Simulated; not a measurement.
**C(110) slab, H on both faces (180 atoms): cheaper and dearer calculations compared**

Aim: see how far forces, energy and gap of C(110) slab, H on both faces (180 atoms) move when the settings change, and what each change costs. A setting counts as converged where the r.m.s. difference of forces stays under 1 % of the r.m.s. force.

Method: Kohn-Sham DFT, PBE+D3(BJ), PAW (set soft_2), plane waves.

### 1. The starting structure

The cell holds 180 atoms: 120 C and 60 H. Its edges and angles: a = 12.611 Å, b = 10.701 Å, c = 15.563 Å, α = 90.0°, β = 90.0°, γ = 90.0°. It derives from C (diamond-structure). Diamond-structure C (a = 3.567 Å), (110) slab of 4 atomic planes, 5 x 3 surface cells, H on the broken bonds of both faces, 10 Å of vacuum; displaced by a Gaussian of 0.02 Å. Regions: slab, 120 atoms (120 C); hydrogen, 60 atoms (60 H). Vacuum lies along c.

Before any run, some limits are plain. Beside vacuum, support functions can miss their usual error bounds without a warning. Only the Γ point is sampled, in a cell whose shortest periodic width is 11 Å.

### 2. Plane-wave single point

This run is the reference for what follows, at a cutoff of 420 eV.

Input file input.yaml:

```yaml
crystal:
  lattice:
    - [12.61125, 0.0, 0.0]
    - [0.0, 10.701, 0.0]
    - [0.0, 0.0, 15.56334]
  atoms:
    - { symbol: C, position: [0.90005, 0.16548, 0.37729] }
    - { symbol: C, position: [0.00114, 0.08398, 0.37857] }
    - { symbol: C, position: [0.99968, 0.99988, 0.46024] }
    - { symbol: C, position: [0.90261, 0.25105, 0.45967] }
    - { symbol: C, position: [0.89751, 0.16807, 0.54204] }
    - { symbol: C, position: [0.9995, 0.08571, 0.54083] }
    - { symbol: C, position: [0.99882, 0.00189, 0.62152] }
    - { symbol: C, position: [0.89947, 0.24786, 0.62307] }
    - { symbol: C, position: [0.1011, 0.16902, 0.37887] }
    - { symbol: C, position: [0.20054, 0.08319, 0.37793] }
    - { symbol: C, position: [0.20044, 0.99936, 0.46168] }
    - { symbol: C, position: [0.0997, 0.25201, 0.45984] }
    - { symbol: C, position: [0.09938, 0.1684, 0.54114] }
    - { symbol: C, position: [0.20172, 0.08085, 0.53852] }
    - { symbol: C, position: [0.20173, 0.00395, 0.62314] }
    - { symbol: C, position: [0.09924, 0.25122, 0.62135] }
    - { symbol: C, position: [0.90268, 0.49958, 0.37887] }
    - { symbol: C, position: [0.00078, 0.4208, 0.37995] }
    - { symbol: C, position: [0.99857, 0.33481, 0.46116] }
    - { symbol: C, position: [0.9018, 0.58391, 0.45764] }
    - { symbol: C, position: [0.89991, 0.50073, 0.54046] }
    - { symbol: C, position: [0.00129, 0.41677, 0.5399] }
    - { symbol: C, position: [0.99913, 0.33191, 0.62073] }
    - { symbol: C, position: [0.90123, 0.58673, 0.62018] }
    - { symbol: C, position: [0.30258, 0.16443, 0.3767] }
    - { symbol: C, position: [0.39846, 0.08468, 0.37772] }
    - { symbol: C, position: [0.40248, 0.00533, 0.45973] }
    - { symbol: C, position: [0.30075, 0.25144, 0.46272] }
    - { symbol: C, position: [0.29813, 0.16303, 0.5393] }
    - { symbol: C, position: [0.39788, 0.08509, 0.54156] }
    - { symbol: C, position: [0.40266, 0.99986, 0.62093] }
    - { symbol: C, position: [0.29956, 0.24987, 0.62252] }
    [... 142 atom lines left out ...]
    - { symbol: H, position: [0.5991, 0.72464, 0.676] }
    - { symbol: H, position: [0.50062, 0.85788, 0.67868] }
    - { symbol: H, position: [0.6987, 0.89515, 0.31921] }
    - { symbol: H, position: [0.79896, 0.68936, 0.32268] }
    - { symbol: H, position: [0.7998, 0.72488, 0.68071] }
    - { symbol: H, position: [0.70035, 0.85729, 0.67997] }
kpoints:
  mp_grid: { grid: [1, 1, 1] }
hamiltonian:
  xc: pbe
  dispersion: d3bj
scf:
  occupations: { method: fixed }
output:
  forces: true
  populations: intrinsic
  dos:
    method: { smearing: { sigma: 0.15 } }
    de: 0.1
    projected:
      site_lists:
        C: [C]
        H: [H]
        hydrogen: [120, 121, 122, 123, 124, 125, 126, 127, 128, 129, 130, 131, 132, 133, 134, 135, 136, 137, 138, 139, 140, 141, 142, 143, 144, 145, 146, 147, 148, 149, 150, 151, 152, 153, 154, 155, 156, 157, 158, 159, 160, 161, 162, 163, 164, 165, 166, 167, 168, 169, 170, 171, 172, 173, 174, 175, 176, 177, 178, 179]
  eigenvalues: true
  write_density: true
  write_potential: true
  volumetric_format: npy
```

Launch:

```bash
dft run input.yaml --threads 4 --pin off --max-ram 8192MiB --backend cpu --events-out ev --progress --plain --runs-dir out
```

Numbers of over 12 decimals in the logs are rounded to 6 here.

The log of the run:

```text
Engine: dft, aarch64-unknown-linux-gnu
Pseudopotentials: kind: paw
Pseudopotential: C, paw, valence charge 4, recommended cutoff 420 eV (normal), C.paw
Pseudopotential: H, paw, valence charge 1, recommended cutoff 420 eV (normal), H.paw
Functional definition: PBE
  parameter kappa = 0.804
  parameter beta = 0.066725
  exchange = pbe_x(kappa = kappa, mu = beta*pi^2/3)
  correlation = pbe_c(beta = beta)
Crystal: 180 atoms, lattice volume = 2100.319 Å³
Basis set: ecut = 420 eV, 40989 PW (Γ), exchange–correlation on 180×144×216 points (8 copies of the dense FFT grid, shifted against one another)
Bands: 450, of which v1, the nominal top of the filled ones, is band 270 counted from 1 (269 counted from 0)
Symmetry: 1 space group operations
Space group: P1 (ITA 1), of the structure as read, at distance tolerance 1.3e-4 Å
k-points: 1
Non-local potential: C, projectors of the file, l = 0: 2, l = 1: 2, l = 2: 1
Non-local potential: H, projectors of the file, l = 0: 2, l = 1: 1
PAW form: soft (Blöchl's): semilocal exchange-correlation on the pseudo side does not see the compensation charge
PAW one-centre angular grid: C, 110 points (default); XC on 64 Gauss nodes
PAW one-centre angular grid: H, 110 points (default); XC on 64 Gauss nodes
Initial density: superposition of atomic densities (neutral atoms: chi_scale 0, normalization atom), corrected by the library's trained network
Initial wavefunctions: pseudopotential atomic-orbital guess
Functional: x = pbe(κ = 0.804, μ = 0.219515), c = pbe(β = 0.066725)
SCF iter   1: F=—  HF=-31077.308607 eV  |F-HF|=—  |Δ(HF+E_count)|=         —  Δρ=4.57e-3  dr2=8.95e-1  ethr=1.77e-3  ⟨swp⟩=5.0  Hψ=1885  notcnv=0  defer=178
preconditioner: auto → Resta (q_TF=auto, 2.176 Å⁻¹)  ε∞=2.4  [insulator: Δε(μ)=2.629 eV  Ē_g=15.952 eV  n_scr=364 (ndim 8)  ℏωp=18.8 eV  f_vac=0.503  ε∞_Penn≈2.4  vacuum switching on, ρ_ref=1.8e-2 e/Å³]
SCF iter   2: F=—  HF=-31077.122173 eV  |F-HF|=—  |Δ(HF+E_count)|=   1.86e-1  Δρ=2.76e-3  dr2=1.38e-1  ethr=1.66e-4  ⟨swp⟩=3.0  Hψ=601  notcnv=0  defer=178
SCF iter   3: F=—  HF=-31077.112244 eV  |F-HF|=—  |Δ(HF+E_count)|=   9.93e-3  Δρ=8.29e-4  dr2=1.86e-2  ethr=2.55e-5  ⟨swp⟩=3.0  Hψ=400  notcnv=0  defer=178
SCF iter   4: F=—  HF=-31077.112133 eV  |F-HF|=—  |Δ(HF+E_count)|=   1.11e-4  Δρ=1.70e-4  dr2=4.49e-4  ethr=3.44e-6  ⟨swp⟩=4.0  Hψ=496  notcnv=0  defer=178
SCF iter   5: F=—  HF=-31077.112573 eV  |F-HF|=—  |Δ(HF+E_count)|=   4.40e-4  Δρ=6.55e-5  dr2=8.82e-5  ethr=8.31e-8  ⟨swp⟩=3.0  Hψ=552  notcnv=0  defer=178
SCF iter   6: F=—  HF=-31077.115077 eV  |F-HF|=—  |Δ(HF+E_count)|=   2.50e-3  Δρ=1.46e-5  dr2=3.98e-6  ethr=1.63e-8  ⟨swp⟩=2.0  Hψ=711  notcnv=0  defer=178
SCF iter   7: F=—  HF=-31077.115077 eV  |F-HF|=—  |Δ(HF+E_count)|=   3.24e-8  Δρ=2.90e-6  dr2=1.50e-7  ethr=7.36e-10  ⟨swp⟩=2.0  Hψ=538  notcnv=0  defer=178
SCF iter   8: F=-31077.115077 eV  HF=-31077.115077 eV  |F-HF|=3.56e-9  |Δ(HF+E_count)|=   8.67e-8  Δρ=8.52e-7  dr2=1.52e-8  ethr=1.85e-11  ⟨swp⟩=33.0  Hψ=5893  notcnv=0
SCF 1 converged in 8 iterations: F = -31077.115077 eV  dr2 = 1.52e-8
  greatest PAW one-centre occupation: 0.654 electrons in one spin orbital (limit 2), on the C atom at site 24 (counted from 0), in its partial waves of l = 0
WARN: The output density's exchange-correlation potential varies sharply where the density is thin. Do not read a vacuum level from v_tot or v_xc, or from such a field of the output density. On a cell that repeats whose density bears no net charge and no dipole along the vacuum's axis use v_es (v_loc + v_h of the components); [...]
SCF converged after 8 iterations
Free energy (F): -31077.115077 eV
Harris-Foulkes:  -31077.115077 eV  (|F-HF|=3.56e-9)
Internal energy: -31077.115077 eV  (E = F + TS)
E sigma→0 (E₀):  -31077.115077 eV
Fermi energy:    2.331307 eV
--- Per-component energies (eV) ---
  E_band       = -3206.226718
  E_kinetic    = 11923.421719
  E_local      = -210585.628970  (includes V_loc(G=0)·N_el)
  E_nonlocal   = 3313.700065
  E_hartree    = 100473.508312
  E_xc         = -6390.149888
  E_vxc        = -7956.456125  (∫ρ·V_xc dr)
  E_paw        = -11945.985885  (= ΣΔE_a)
  E_vpaw       = -848.175966  (= ΣTr[D̂ρ^β])
  E_aug_tail   = -0.083243  (compensation charges beyond the density's cutoff)
  E_ewald      = 82154.126058
  E_disp       = -20.023244  (pairwise vdW)
  E_smearing   = -0.000000  (= −TS)
  E_closure    = 0.000000  (closes the sum)
  Σ components = -31077.115077   (vs F -31077.115077, Δ=0.00e0)
--- Forces (eV/Å), atoms counted from 1 ---
  atom   1  C      1.31943913    -0.65781973     1.78236703
  atom   2  C     -0.04442251     1.15435053     0.54031968
  atom   3  C      0.24636624     1.19788091    -0.65995632
  atom   4  C     -2.06708067    -0.17721156    -0.04647202
  atom   5  C      1.28145235    -0.98401427    -0.57856363
  atom   6  C     -0.27885546    -0.32355536     0.34079961
  atom   7  C      0.13084623    -2.09789706    -0.75247373
  atom   8  C     -0.32733932     2.39395766    -1.58073097
  atom   9  C     -0.40104970    -2.09221449     0.77214892
  atom  10  C      0.13842539     2.36034988     2.45762730
  atom  11  C     -0.83515491     0.24337299    -2.04302499
  atom  12  C     -0.38028865    -0.29986529    -0.35793691
  atom  13  C      0.58363289    -0.61725228    -0.38049926
  atom  14  C     -1.45595882     1.51782737     2.25316523
[...]
atom 179  H     -0.05269096    -0.50772728    -0.64735240
  atom 180  H      0.05743384     0.77782640    -0.82748088
  max |Σ_I F_I| component: 7.37e-5 eV/Å
--- Band table (eV) ---
  k-point 0: bands = ["-17.8736", "-17.1889", "-17.1013", "-16.9259", [... 434 levels ...], "12.0640", "12.0732", "12.0756", "12.0949", "12.1267", "12.1308", "12.1691", "12.1761", "12.1853", "12.1874", "12.2242", "12.2353"]
--- intrinsic populations: 180 sites ---
  site symbol       q [e]
     0      C      4.1511
     1      C      4.1432
     2      C      3.9962
[...]
179      H      0.8723
  spilling = -0.000000 (of n_electrons = 540.000000)
```

The job ended after 48 s (4 threads of Arm Neoverse V2, shared host; peak memory 2.7 GiB).

The column dr2 measures how far the density is from self-consistency, as an energy; F and HF (Harris–Foulkes) agree once it is small.

The program notes that the exchange-correlation potential is rough where the density is thin.

The run gave:

* free energy: -31077.1151 eV
* free energy per atom: -172.6506 eV/atom
* SCF cycles: 8
* r.m.s. force component: 1.025 eV/Å
* longest force: 5.069 eV/Å
* Fermi energy: 2.331 eV
* gap (highest filled to lowest empty level): 2.32 eV
* potential in mid-vacuum, over the Fermi level: 3.343 eV
* potential 4.5 Å over the upper face: 3.344 eV
* potential 4.5 Å under the lower face: 3.344 eV

The r.m.s. force component of 1.0 eV/Å sets the scale for the differences below.

### 3. Support functions low

The cell is solved in localised support functions.

This step: Kohn-Sham DFT, PBE+D3(BJ), PAW (set soft_2), localised support functions (low).

input.yaml, the sections that differ from step 2:

```yaml
scf:
  occupations: { method: fixed }
  eigensolver: { kind: { support_functions: { accuracy: low } } }
  mixing: { beta: 0.4 }
  max_iter: 150
output:
  forces: true
  populations: true
  dos:
    method: { smearing: { sigma: 0.1 } }
    de: 0.1
    projected:
      site_lists:
        C: [C]
        H: [H]
        hydrogen: [120, 121, 122, 123, 124, 125, 126, 127, 128, 129, 130, 131, 132, 133, 134, 135, 136, 137, 138, 139, 140, 141, 142, 143, 144, 145, 146, 147, 148, 149, 150, 151, 152, 153, 154, 155, 156, 157, 158, 159, 160, 161, 162, 163, 164, 165, 166, 167, 168, 169, 170, 171, 172, 173, 174, 175, 176, 177, 178, 179]
  eigenvalues: true
# crystal, kpoints, hamiltonian: as in step 2
```

The log of the run:

```text
Warning: scf.eigensolver.kind.support_functions: disabling space-group detection — the functions' gradient is summed over unrotated k-points, so no spatial operation reduces the k-mesh or symmetrises the density; time reversal is kept, so that k and −k are solved as one point where they differ and the mesh holds both, and exact exchange and, on two spinor components, a DFT+U term hold to it where the run has them: [...]
settings of this run that can trade accuracy for cost: scf.eigensolver.kind.support_functions; scf.eigensolver.kind.support_functions.accuracy: low [...]
[...]
Crystal: 180 atoms, lattice volume = 2100.319 Å³
Basis set: ecut = 420 eV, 40989 PW (Γ), exchange–correlation on 180×144×216 points (8 copies of the dense FFT grid, shifted against one another)
Bands: 324, of which v1, the nominal top of the filled ones, is band 270 counted from 1 (269 counted from 0)
Symmetry: 1 space group operations
k-points: 1
[...]
SCF iter   1: F=—  HF=-31122.933915 eV  |F-HF|=—  |Δ(HF+E_count)|=         —  Δρ=9.28e-2  dr2=1.78e2  ethr=1.00e-1
[...]
SCF iter  10: F=—  HF=-31077.767824 eV  |F-HF|=—  |Δ(HF+E_count)|=   2.89e-3  Δρ=5.43e-5  dr2=4.24e-5  ethr=5.16e-8  κ⁻¹=7.8e-8(r=7)
SCF iter  11: F=-31077.769863 eV  HF=-31077.769864 eV  |F-HF|=1.63e-6  |Δ(HF+E_count)|=   2.04e-3  Δρ=2.29e-5  dr2=6.52e-6  ethr=7.85e-9
SCF 1 converged in 11 iterations: F = -31077.790122 eV  dr2 = 6.52e-6
[...]
output.dos: on the support functions the solved levels are converged up to 5.859 eV from the Fermi level, so that the curves end at 5.298 eV, below the run's highest bands: a larger scf.n_extra_bands or scf.max_iter (beside forces or a stress its default or more) can extend them
SCF converged after 11 iterations
Stability not checked: this state was not tested for a lower state beside it, because the mixer in use, unlike msr1, does not test its closes by its own steps (another_mixer; see scf.mixing.algorithm and scf.lower_state_search)
Free energy (F): -31077.790122 eV
[...]
Internal energy: -31077.790122 eV  (E = F + TS)
E sigma→0 (E₀):  -31077.790122 eV
Fermi energy:    2.329995 eV
[...]
Σ components = -31077.790122   (vs F -31077.790122, Δ=0.00e0)
--- Forces (eV/Å), atoms counted from 1 ---
  atom   1  C      1.31875093    -0.65109600     1.77667661
  atom   2  C     -0.04401573     1.14721804     0.53356802
  atom   3  C      0.24613514     1.19795540    -0.65854221
  atom   4  C     -2.06708867    -0.17672154    -0.04516207
[...]
atom 180  H      0.05733602     0.78310141    -0.83362439
  max |Σ_I F_I| component: 9.95e-3 eV/Å
--- Band table (eV) ---
[...]
--- Löwdin populations: 180 sites ---
  site symbol       q [e]
     0      C      4.1236
     1      C      4.1180
     2      C      3.9809
[...]
179      H      0.8643
  spilling = 0.005576 (of n_electrons = 540.000000)
[...]
```

Wall time 1.9 min (4 threads); peak memory 3.7 GiB.

The program notes that the band table was not solved further than the SCF left it and it switched symmetry off.

Keys that differ from the reference: support_functions.accuracy = "low", scf.max_iter = 150 and scf.mixing.beta = 0.4.

Forces differ from the reference by 4.3 meV/Å r.m.s., 0.42 % of their size, within a tolerance of 1 %; the energy by -3.8 meV/atom. It took 1.9 min and 11 cycles; the reference's time can't be set against it, since the two runs asked for unlike analyses.

### 4. Functional r2SCAN+D3(BJ) (500 eV)

The meta-GGA r2SCAN uses the kinetic energy density as well as the density and its gradient. Besides, the parameters of the dispersion term change with the functional and the cutoff goes from 420 to 500 eV.

This step: Kohn-Sham DFT, r2SCAN+D3(BJ), PAW (set soft_2), plane waves.

input.yaml: that of step 3 with these lines changed.

```diff
@@ -10,3 +10,3 @@
 hamiltonian:
-  xc: pbe
+  xc: r2scan
   dispersion: d3bj
@@ -14,5 +14,2 @@
   occupations: { method: fixed }
-  eigensolver: { kind: { support_functions: { accuracy: low } } }
-  mixing: { beta: 0.4 }
-  max_iter: 150
 output:
```

The log of the run:

```text
Warning: the engine holds no damping parameters fitted to this dispersion correction and functional, so the run takes those fitted to r2scan beside the three-body term, which d3bj leaves out (hamiltonian.dispersion, under Limitations)
[...]
Crystal: 180 atoms, lattice volume = 2100.319 Å³
Basis set: ecut = 500 eV, 53347 PW (Γ), exchange–correlation on 384×320×480 points (64 copies of the dense FFT grid, shifted against one another)
Bands: 450, of which v1, the nominal top of the filled ones, is band 270 counted from 1 (269 counted from 0)
Symmetry: 1 space group operations
[...]
k-points: 1
[...]
SCF iter   1: F=—  HF=-31158.213559 eV  |F-HF|=—  |Δ(HF+E_count)|=         —  Δρ=7.05e-3  dr2=9.73e-1  dr2_τ=2.37e1  ethr=1.77e-3  ⟨swp⟩=5.0  Hψ=1889  notcnv=0  defer=178
[...]
SCF iter   7: F=—  HF=-31159.459982 eV  |F-HF|=—  |Δ(HF+E_count)|=   9.78e-5  Δρ=4.91e-6  dr2=7.60e-7  dr2_τ=7.15e-8  ethr=6.40e-10  ⟨swp⟩=2.0  Hψ=722  notcnv=0  defer=176
SCF iter   8: F=-31159.459982 eV  HF=-31159.459982 eV  |F-HF|=1.26e-9  |Δ(HF+E_count)|=   1.32e-7  Δρ=1.24e-6  dr2=3.05e-8  dr2_τ=3.10e-9  ethr=1.85e-11  ⟨swp⟩=27.0  Hψ=4936  notcnv=0
SCF 1 converged in 8 iterations: F = -31159.459982 eV  dr2 = 3.05e-8
[...]
SCF converged after 8 iterations
Free energy (F): -31159.459982 eV
[...]
Internal energy: -31159.459982 eV  (E = F + TS)
E sigma→0 (E₀):  -31159.459982 eV
Fermi energy:    2.264591 eV
[...]
Σ components = -31159.459982   (vs F -31159.459982, Δ=0.00e0)
--- Forces (eV/Å), atoms counted from 1 ---
  atom   1  C      1.35100798    -0.59900458     1.67750774
  atom   2  C     -0.05974631     1.09781404     0.41802750
  atom   3  C      0.23773381     1.21704647    -0.69702144
  atom   4  C     -2.14320323    -0.14568730    -0.03803685
[...]
atom 180  H      0.06306771     0.92971356    -1.00966847
  max |Σ_I F_I| component: 1.21e-4 eV/Å
--- Band table (eV) ---
[...]
--- Löwdin populations: 180 sites ---
  site symbol       q [e]
     0      C      4.1194
     1      C      4.1146
     2      C      3.9788
[...]
179      H      0.8672
  spilling = 0.005922 (of n_electrons = 540.000000)
```

Elapsed: 90 s, on 4 threads; peak memory 5.7 GiB; 5.9 min of CPU time.

Notices of the run: dispersion damping borrowed.

Forces differ from the reference by 94 meV/Å r.m.s., 9.1 % of their size; the gap by +0.46 eV. It took 90 s and 8 cycles; the reference's time can't be set against it, since the two runs asked for unlike analyses.

[end of part 1 of 3]

[Logs are printed without paths, hosts, clocks, repeated set-up lines and the standing remarks that a program may print on its own settings, such as how far it seeks lower states.]

[Hosts, paths, dates, database ids (printed as entryN), source tags and the programs' standing remarks are cut or masked in the printed files.]
